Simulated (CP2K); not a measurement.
The C K edge of ethylene glycol was computed by TDDFT (CP2K XAS_TDP, aug-cc-pVDZ, TDA) at these levels: PBE0, PBEh(45%) and PBEh(45%) + GW2X. The first three lines of C2 (bonded to C, O and 2 H) with a strength over 0.0015, energy in eV and strength:

```
run           first          second           third
  1  284.72 (0.023)  285.49 (0.013)  285.82 (0.023)
  2  278.29 (0.009)  279.02 (0.005)  279.40 (0.007)
  3  291.19 (0.023)  291.96 (0.013)  292.30 (0.023)
```

Question: Which run is which?

Run 1: PBEh(45%) (45 % exact exchange). Run 2: PBE0 (25 % exact exchange). Run 3: PBEh(45%) + GW2X (45 % exact exchange). Self-interaction lifts the core level, so the uncorrected lines rise with the share of exact exchange. The GW2X run keeps the spacings of its parent: 0.77 eV between the first two lines in run 3, 0.77 eV in run 1. Its shift is +6.47 eV, since the Kohn–Sham level at this share of exchange lies that far above the quasiparticle level.

Run times and hardware (CP2K, core-level spectrum, C2H6O2, 10 atoms, basis aug-cc-pVDZ), all on 2 threads of Arm Neoverse V2, shared host:

| level | runs | wall time |
| --- | --- | --- |
| PBEh(45%), all-electron | 2 | 13 to 37 s each |
| PBE0, all-electron | 1 | 37 s |

[Banner, clock and machine lines of the logs are left out without a mark of their own.]

[Logs are printed without paths, hosts, clocks, repeated set-up lines and the standing remarks that a program may print on its own settings, such as how far it seeks lower states.]

[Hosts, paths, dates, database ids (printed as entryN), source tags and the programs' standing remarks are cut or masked in the printed files.]
